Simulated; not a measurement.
## Changed inputs in constrained RPA: MnS2 (1T sheet)

Wanted: the sensitivity and cost of U and J for MnS2 (1T sheet).

Method: constrained RPA on LDA, plane waves, PAW.

### 1. The starting structure

The cell holds 3 atoms: 1 Mn and 2 S. Its edges and angles: a = 2.984 Å, b = 2.984 Å, c = 29.382 Å, α = 90.0°, β = 90.0°, γ = 120.0°. Vacuum lies along c.

The structure was relaxed with LDA. The structure was generated from a model, not taken from a measurement. The runs that relaxed it are not among those shown. The program's search for lower electronic states was switched off, so nothing shows that the state found is the lowest. The default PAW set here is soft_2. Its files were made with PBE. The Coulomb interaction is cut off across the vacuum.

### 2. Base: Mn t2g + anion p, bands v8 to c1, 6×6×1 mesh, medium accuracy

Constrained RPA screens the interaction with every transition except those inside the target bands, which a later many-body model would treat itself.

input.yaml

```yaml
crystal:
  lattice:
    - [0.0, 2.10986526, 2.10986526]
    - [2.10986526, -2.10986526, 0.0]
    - [16.96351674, 16.96351674, -16.96351674]
  atoms:
    - { symbol: Mn, position: [0.0, 0.0, 0.3197713847] }
    - { symbol: S, position: [0.3333333333, 0.6666666667, 0.3681045592] }
    - { symbol: S, position: [0.6666666667, 0.3333333333, 0.2714382102] }
  periodic: [true, true, false]
kpoints:
  mp_grid: { grid: [12, 12, 1] }
hamiltonian:
  xc: lda
scf:
  occupations: { method: gaussian, width: 0.08 }
  n_extra_bands: 19
  max_iter: 150
  lower_state_search: "off"
output:
  crpa:
    kmesh: [6, 6, 1]
    target_bands: [v8, c1]
    projections:
      - { species: Mn, l: d, shell: 3, orbitals: [dxz, dyz, dxy] }
      - { species: S, l: p, shell: 3 }
  local_orbitals:
    kmesh: [12, 12, 1]
    orbitals:
      - { species: Mn, l: d, shell: 3, orbitals: [dxz, dyz, dxy] }
      - { species: S, l: p, shell: 3 }
    window: { bands: [v8, c1] }
    seedname: lo
```

On the command line:

```console
$ dft run input.yaml --threads 4 --pin off --max-ram 14745MiB --backend cpu --events-out ev --progress --plain --runs-dir out
```

Numbers of over 12 decimals in the logs are rounded to 6 here.

Output:

```text
scf.n_extra_bands = 19 over 14 filled bands (N_el = 27.0): the run solves 33 bands
Engine: dft, aarch64-unknown-linux-gnu
Pseudopotentials: kind: paw
Pseudopotential: Mn, paw, valence charge 15, recommended cutoff 420 eV (normal), Mn.paw
Pseudopotential: S, paw, valence charge 6, recommended cutoff 420 eV (normal), S.paw
Functional definition: SPW92
  exchange = slater_x
  correlation = pw_c
Crystal: 3 atoms, lattice volume = 226.541 Å³
Basis set: ecut = 420 eV, 4311 PW (Γ)
Bands: 33, of which v1, the nominal top of the filled ones, is band 14 counted from 1 (13 counted from 0)
Symmetry: 12 space group operations
Space group: P-3m1 (ITA 164), of the structure as read, at distance tolerance 6.1e-5 Å
k-points: 19 of 144
Non-local potential: Mn, projectors of the file, l = 0: 3, l = 1: 2, l = 2: 3, l = 3: 1
Non-local potential: S, projectors of the file, l = 0: 2, l = 1: 2, l = 2: 2
PAW form: soft (Blöchl's): semilocal exchange-correlation on the pseudo side does not see the compensation charge
PAW frozen core: Mn, regenerated for the run's functional, and the local potential with it (the file was generated under x = pbe(κ = 0.804, μ = 0.219515), c = pbe(β = 0.066725))
PAW frozen core: S, regenerated for the run's functional, and the local potential with it (the file was generated under x = pbe(κ = 0.804, μ = 0.219515), c = pbe(β = 0.066725))
PAW one-centre angular grid: Mn, 590 points (default); XC on 64 Gauss nodes
PAW one-centre angular grid: S, 110 points (default); XC on 64 Gauss nodes
Initial density: superposition of atomic densities (neutral atoms: chi_scale 0, normalization atom), corrected by the library's trained network
Initial wavefunctions: pseudopotential atomic-orbital guess
Functional: x = slater, c = lda
SCF iter   1: F=—  HF=-5581.539933 eV  |F-HF|=—  |Δ(HF+E_count)|=         —  Δρ=9.30e-3  dr2=2.23e-1  ethr=1.77e-3  ⟨swp⟩=12.1  Hψ=5276  notcnv=0  defer=150
preconditioner: auto → LDOS  [metal: Δε(μ)=0.057 eV  Ē_g=14.023 eV  σ=0.080 eV  W_gap=0.36  n_scr=16 (ndim 8)  ℏωp=10.8 eV  f_vac=0.769  D(μ)=5.87/eV (n_scr^D=20)  β→1.0]
SCF iter   2: F=—  HF=-5581.524524 eV  |F-HF|=—  |Δ(HF+E_count)|=   1.54e-2  Δρ=7.57e-3  dr2=1.00e-1  ethr=8.24e-4  ⟨swp⟩=2.7  Hψ=969  notcnv=0  defer=249
SCF iter   3: F=—  HF=-5581.518824 eV  |F-HF|=—  |Δ(HF+E_count)|=   5.70e-3  Δρ=4.49e-3  dr2=2.99e-2  ethr=3.71e-4  ⟨swp⟩=2.2  Hψ=510  notcnv=0  defer=249
SCF iter   4: F=—  HF=-5581.516848 eV  |F-HF|=—  |Δ(HF+E_count)|=   1.98e-3  Δρ=1.02e-3  dr2=2.65e-3  ethr=1.11e-4  ⟨swp⟩=2.1  Hψ=506  notcnv=0  defer=249
SCF iter   5: F=—  HF=-5581.518939 eV  |F-HF|=—  |Δ(HF+E_count)|=   2.09e-3  Δρ=4.73e-4  dr2=3.95e-4  ethr=9.81e-6  ⟨swp⟩=3.1  Hψ=753  notcnv=0  defer=249
[...]
cRPA screening: q 28/36 (q-point 15)
cRPA screening: q 30/36 (q-point 16)
cRPA screening: q 34/36 (q-point 17)
cRPA screening: q 36/36 (q-point 22)
SCF converged after 9 iterations
Free energy (F): -5581.519161 eV
Harris-Foulkes:  -5581.519161 eV  (|F-HF|=2.82e-8)
Internal energy: -5581.497889 eV  (E = F + TS)
E sigma→0 (E₀):  -5581.508525 eV
Entropy (-TS):   -0.021272 eV (-7.091 meV/atom)
Fermi energy:    -5.351746 eV
--- Per-component energies (eV) ---
  E_band       = -698.424999
  E_kinetic    = 526.873985
  E_local      = -54797.262221  (includes V_loc(G=0)·N_el)
  E_nonlocal   = 301.846006
  E_hartree    = 26950.470433
  E_xc         = -308.426660
  E_vxc        = -324.687403  (∫ρ·V_xc dr)
  E_paw        = -2377.701180  (= ΣΔE_a)
  E_vpaw       = -306.150903  (= ΣTr[D̂ρ^β])
  E_aug_tail   = -0.000007  (compensation charges beyond the density's cutoff)
  E_ewald      = 24122.011407
  E_core_change = 0.690348  (= ΣΔE_core)
  E_smearing   = -0.021272  (= −TS)
  E_closure    = -0.000000  (closes the sum)
  Σ components = -5581.519161   (vs F -5581.519161, Δ=0.00e0)
--- Band table (eV; the first three rows and the last of 19) ---
  k-point 0: bands = [... 10 lower, -6.7029, -6.7029, -6.5480, -4.6114, -4.6114, -2.2196, -2.2196, -0.6623, ... 15 higher]
  k-point 1: bands = [... 10 lower, -6.9682, -6.8392, -6.5839, -4.8628, -4.5641, -2.7245, -2.3572, -0.5080, ... 15 higher]
  k-point 2: bands = [... 10 lower, -7.4048, -7.0946, -6.6588, -5.1458, -4.5667, -3.5743, -2.6079, -0.0771, ... 15 higher]
  k-point 18: bands = [... 10 lower, -8.9069, -8.9069, -5.7017, -5.4028, -5.4028, -3.6047, -3.6047, 1.0503, ... 15 higher]
  the weakly bound empty levels are not read free of the cell's end (no_gap_told)
--- cRPA (band scheme, projected local orbitals): target bands 7..15 (1-based), 9 Wannier function(s), 6×6×1 mesh, 30 bands' worth read of 35 solved, ecut_chi 136.0 eV, v(q+G=0) probe_charge, pair densities all_electron ---
  χ-basis size per q: N_G = 791..827
  window electrons = 15.0000, filled by tetrahedron_uncorrected; constrained ε̄⁻¹(q = 0, 0) head = 0.579063; min gauge Gram eig = 0.2597
  Kanamori averages over each shell's own Wannier functions (sites counted from 0, functions from 1):
  Each shell's averages of U are screened by what lies outside the whole window alone: parameters of one model of all the shells.
    Site 0, 3D, 3 of 5 d orbitals (Wannier functions 1, 2, 3; wannier90's mr 2, 3, 5):
      screened: U = 4.1960 eV, U' = 3.0837 eV, J = 0.5470 eV
      screened, to within: U = 8.7e-3 eV, U' = 8.7e-3 eV, J = 9.7e-4 eV
      bare: V = 20.0025 eV, V' = 18.5378 eV, J = 0.7233 eV
    Site 1, 3P, 3 of 3 p orbitals (Wannier functions 4, 5, 6; wannier90's mr 1, 2, 3):
      screened: U = 3.6664 eV, U' = 2.8001 eV, J = 0.3332 eV
      screened, to within: U = 6.8e-3 eV, U' = 6.8e-3 eV, J = 7.6e-4 eV
      bare: V = 11.6682 eV, V' = 9.9849 eV, J = 0.5509 eV
    Site 2, 3P, 3 of 3 p orbitals (Wannier functions 7, 8, 9; wannier90's mr 1, 2, 3):
      screened: U = 3.6664 eV, U' = 2.8001 eV, J = 0.3332 eV
      screened, to within: U = 6.8e-3 eV, U' = 6.8e-3 eV, J = 7.6e-4 eV
      bare: V = 11.6682 eV, V' = 9.9849 eV, J = 0.5509 eV
  Hermiticity witness max|P − P†| over intra, direct and exchange elements: 1.33e-14 eV (screened), 1.10e-16 eV (bare)
  Reality witness max|Im| over intra, direct and exchange elements: 5.53e-12 eV (screened), 2.05e-11 eV (bare)
```

The job ended after 4.9 min (4 threads of Arm Neoverse V1, shared host; peak memory 1.5 GiB).

This step gave:

* U: 4.196 eV
* U prime (inter-orbital): 3.084 eV
* J: 0.5470 eV
* bare V: 20.00 eV
* bare J: 0.7233 eV
* stated bound on U: 0.008639 eV
* U over bare V: 0.2098
* electrons in the window: 15.00
* head of the constrained inverse dielectric matrix: 0.5791
* least eigenvalue of the projection's overlap: 0.2597
* target functions: 9
* bands in the sums: 30
* r.m.s. miss of the model bands: 0.002923 eV
* width of the target bands: 8.330 eV
* weight of the projected orbitals in the window: 0.9535

On the Mn t2g shell, screening brings the on-site interaction from 20.0 eV down to U = 4.20 eV.

### 3. Changed: 9×9×1 mesh

input.yaml, as its differences from that of step 2:

```diff
@@ -21,3 +21,3 @@
   crpa:
-    kmesh: [6, 6, 1]
+    kmesh: [9, 9, 1]
     target_bands: [v8, c1]
@@ -26,8 +26 @@
       - { species: S, l: p, shell: 3 }
-  local_orbitals:
-    kmesh: [12, 12, 1]
-    orbitals:
-      - { species: Mn, l: d, shell: 3, orbitals: [dxz, dyz, dxy] }
-      - { species: S, l: p, shell: 3 }
-    window: { bands: [v8, c1] }
-    seedname: lo
```

Output:

```text
[...]
Crystal: 3 atoms, lattice volume = 226.541 Å³
Basis set: ecut = 420 eV, 4311 PW (Γ)
Bands: 33, of which v1, the nominal top of the filled ones, is band 14 counted from 1 (13 counted from 0)
Symmetry: 12 space group operations
[...]
k-points: 19 of 144
[...]
SCF iter   1: F=—  HF=-5581.539933 eV  |F-HF|=—  |Δ(HF+E_count)|=         —  Δρ=9.30e-3  dr2=2.23e-1  ethr=1.77e-3  ⟨swp⟩=12.1  Hψ=5276  notcnv=0  defer=150
[...]
SCF iter   9: F=-5581.519161 eV  HF=-5581.519161 eV  |F-HF|=2.82e-8  |Δ(HF+E_count)|=   1.11e-6  Δρ=4.32e-6  dr2=5.03e-8  ethr=3.70e-10  ⟨swp⟩=17.8  Hψ=5706  notcnv=0
SCF 1 converged in 9 iterations: F = -5581.519161 eV  dr2 = 5.03e-8
[...]
NSCF: frozen V_eff on 12 k-points
[...]
cRPA screening: q 1/81
cRPA screening: q 2/81
cRPA screening: q 6/81 (q-point 3)
cRPA screening: q 10/81 (q-point 4)
cRPA screening: q 14/81 (q-point 5)
[...]
k-point 18: bands = [... 10 lower, -8.9069, -8.9069, -5.7017, -5.4028, -5.4028, -3.6047, -3.6047, 1.0503, ... 15 higher]
  the weakly bound empty levels are not read free of the cell's end (no_gap_told)
[...]
χ-basis size per q: N_G = 791..831
[...]
Site 0, 3D, 3 of 5 d orbitals (Wannier functions 1, 2, 3; wannier90's mr 2, 3, 5):
      screened: U = 4.1464 eV, U' = 3.0289 eV, J = 0.5494 eV
      screened, to within: U = 1.1e-2 eV, U' = 1.1e-2 eV, J = 1.1e-3 eV
      bare: V = 20.0411 eV, V' = 18.5725 eV, J = 0.7252 eV
    Site 1, 3P, 3 of 3 p orbitals (Wannier functions 4, 5, 6; wannier90's mr 1, 2, 3):
      screened: U = 3.5677 eV, U' = 2.7015 eV, J = 0.3327 eV
      screened, to within: U = 6.9e-3 eV, U' = 6.9e-3 eV, J = 7.8e-4 eV
      bare: V = 11.6419 eV, V' = 9.9604 eV, J = 0.5502 eV
    Site 2, 3P, 3 of 3 p orbitals (Wannier functions 7, 8, 9; wannier90's mr 1, 2, 3):
      screened: U = 3.5677 eV, U' = 2.7015 eV, J = 0.3327 eV
      screened, to within: U = 6.9e-3 eV, U' = 6.9e-3 eV, J = 7.8e-4 eV
      bare: V = 11.6419 eV, V' = 9.9604 eV, J = 0.5502 eV
[...]
[key lines of the parts left out:]
SCF converged after 9 iterations
Free energy (F): -5581.519161 eV
Fermi energy:    -5.351746 eV
```

Run time: 20 min. Hardware: 4 threads; peak memory 1.7 GiB; 79 min of CPU time.

Numbers from this step:

```yaml
u: 4.146 eV
u_prime_inter_orbital: 3.029 eV
j: 0.5494 eV
bare_v: 20.04 eV
bare_j: 0.7252 eV
stated_bound_on_u: 0.01055 eV
u_over_bare_v: 0.2069
electrons_in_the_window: 15.00
head_of_the_constrained_inverse_dielectric_matrix: 0.5539
least_eigenvalue_of_the_projection_s_overlap: 0.2597
target_functions: 9
bands_in_the_sums: 30
width_of_the_target_bands: 8.330 eV
weight_of_the_projected_orbitals_in_the_window: 0.9535
```

On the Mn t2g shell, screening brings the on-site interaction from 20.0 eV down to U = 4.15 eV.

### 4. Changed: accuracy high

input.yaml, as its differences from that of step 3:

```diff
@@ -21,3 +21,3 @@
   crpa:
-    kmesh: [9, 9, 1]
+    kmesh: [6, 6, 1]
     target_bands: [v8, c1]
@@ -26 +26,2 @@
       - { species: S, l: p, shell: 3 }
+    accuracy: high
```

Output:

```text
[...]
Crystal: 3 atoms, lattice volume = 226.541 Å³
Basis set: ecut = 420 eV, 4311 PW (Γ)
Bands: 33, of which v1, the nominal top of the filled ones, is band 14 counted from 1 (13 counted from 0)
Symmetry: 12 space group operations
[...]
k-points: 19 of 144
[...]
screened: U = 3.6683 eV, U' = 2.8015 eV, J = 0.3335 eV
      screened, to within: U = 5.1e-4 eV, U' = 5.1e-4 eV, J = 7.0e-5 eV
      bare: V = 11.6682 eV, V' = 9.9849 eV, J = 0.5509 eV
    Site 2, 3P, 3 of 3 p orbitals (Wannier functions 7, 8, 9; wannier90's mr 1, 2, 3):
      screened: U = 3.6683 eV, U' = 2.8015 eV, J = 0.3335 eV
      screened, to within: U = 5.1e-4 eV, U' = 5.1e-4 eV, J = 7.0e-5 eV
      bare: V = 11.6682 eV, V' = 9.9849 eV, J = 0.5509 eV
[...]
[key lines of the parts left out:]
SCF converged after 9 iterations
Free energy (F): -5581.519161 eV
Fermi energy:    -5.351746 eV
```

The job ended after 7.4 min (4 threads; peak memory 1.6 GiB; 29 min of CPU time).

This step gave:

- U: 4.199 eV
- U prime (inter-orbital): 3.086 eV
- J: 0.5472 eV
- bare V: 20.00 eV
- bare J: 0.7233 eV
- stated bound on U: 8.21e-4 eV
- U over bare V: 0.2099
- electrons in the window: 15.00
- head of the constrained inverse dielectric matrix: 0.5791
- least eigenvalue of the projection's overlap: 0.2597
- target functions: 9
- bands in the sums: 30
- width of the target bands: 8.330 eV
- weight of the projected orbitals in the window: 0.9535

On the Mn t2g shell, screening brings the on-site interaction from 20.0 eV down to U = 4.20 eV.

### 5. Changed: smooth pair densities

input.yaml, as its differences from that of step 4:

```diff
@@ -26,2 +26,2 @@
       - { species: S, l: p, shell: 3 }
-    accuracy: high
+    pair_densities: pseudo
```

Output:

```text
[...]
Crystal: 3 atoms, lattice volume = 226.541 Å³
Basis set: ecut = 420 eV, 4311 PW (Γ)
Bands: 33, of which v1, the nominal top of the filled ones, is band 14 counted from 1 (13 counted from 0)
Symmetry: 12 space group operations
[...]
k-points: 19 of 144
[...]
screened, sum over states alone: U = 4.0675 eV, U' = 2.9742 eV, J = 0.4227 eV
      bare: V = 11.6682 eV, V' = 9.9849 eV, J = 0.5509 eV
    Site 2, 3P, 3 of 3 p orbitals (Wannier functions 7, 8, 9; wannier90's mr 1, 2, 3):
      screened: U = 3.6716 eV, U' = 2.8001 eV, J = 0.3358 eV
      screened, to within: U = 9.5e-3 eV, U' = 9.5e-3 eV, J = 8.6e-4 eV
      screened, sum over states alone: U = 4.0675 eV, U' = 2.9742 eV, J = 0.4227 eV
      bare: V = 11.6682 eV, V' = 9.9849 eV, J = 0.5509 eV
[...]
[key lines of the parts left out:]
SCF converged after 9 iterations
Free energy (F): -5581.519161 eV
Fermi energy:    -5.351746 eV
```

It took 4.2 min on 4 threads; peak memory 1.5 GiB.

This step gave:

```yaml
u: 4.232 eV
u_prime_inter_orbital: 3.075 eV
j: 0.5685 eV
bare_v: 20.00 eV
bare_j: 0.7233 eV
stated_bound_on_u: 0.01237 eV
u_over_bare_v: 0.2116
electrons_in_the_window: 15.00
head_of_the_constrained_inverse_dielectric_matrix: 0.5792
least_eigenvalue_of_the_projection_s_overlap: 0.2597
target_functions: 9
bands_in_the_sums: 30
width_of_the_target_bands: 8.330 eV
weight_of_the_projected_orbitals_in_the_window: 0.9535
```

On the Mn t2g shell, screening brings the on-site interaction from 20.0 eV down to U = 4.23 eV.

### 6. Changed: a wide Fermi-Dirac smearing

input.yaml, as its differences from that of step 5:

```diff
@@ -15,3 +15,3 @@
 scf:
-  occupations: { method: gaussian, width: 0.08 }
+  occupations: { method: fermi_dirac, width: 0.5 }
   n_extra_bands: 19
@@ -26,2 +26 @@
       - { species: S, l: p, shell: 3 }
-    pair_densities: pseudo
```

Output:

```text
scf.n_extra_bands = 19 over 14 filled bands (N_el = 27.0): the run solves 33 bands
Engine: dft, aarch64-unknown-linux-gnu
Pseudopotentials: kind: paw
Pseudopotential: Mn, paw, valence charge 15, recommended cutoff 420 eV (normal), Mn.paw
Pseudopotential: S, paw, valence charge 6, recommended cutoff 420 eV (normal), S.paw
Functional definition: SPW92
  exchange = slater_x
  correlation = pw_c
Crystal: 3 atoms, lattice volume = 226.541 Å³
[...]
k-point 18: bands = [... 10 lower, -8.9264, -8.9264, -5.6544, -5.4412, -5.4412, -3.6096, -3.6096, 1.0368, ... 15 higher]
  the weakly bound empty levels are not read free of the cell's end (no_gap_told)
Error: cRPA refused: cRPA: band c2 at k-index 0 must be full below output.crpa.target_bands = [v8, c1] or empty above, but its occupation deviates by 1.25e-3 of a full band (tolerance 1e-3). Include the band in the window or, for the tail of a fermi_dirac temperature, lower scf.occupations.width or leave the width out
[key lines of the parts left out:]
SCF converged after 7 iterations
Free energy (F): -5582.709051 eV
Fermi energy:    -5.553654 eV
```

Wall time 4.3 s (4 threads); peak memory 0.55 GiB.

The self-consistent loop converged; the step after it was not made. The program's words: cRPA refused: cRPA: band c2 at k-index 0 must be full below output.crpa.target_bands = [v8, c1] or empty above, but its occupation deviates by 1.25e-3 of a full band (tolerance 1e-3). Include the band in the window or, for the tail of a fermi_dirac temperature, lower scf.occupations.width or leave the width out

The fault put into this input: a wide Fermi-Dirac smearing.

(Part 1 of 2 ends here.)

[Paths, hosts, dates, memory and timing lines, banners, echoed tables and standing remarks are left out of the program output.]

[Logs are printed without paths, hosts, clocks, repeated set-up lines and the standing remarks that a program may print on its own settings, such as how far it seeks lower states.]

[Runs of the session that timed out or met a known fault of the program may be left out.]

[Hosts, paths, dates, database ids (printed as entryN), source tags and the programs' standing remarks are cut or masked in the printed files.]
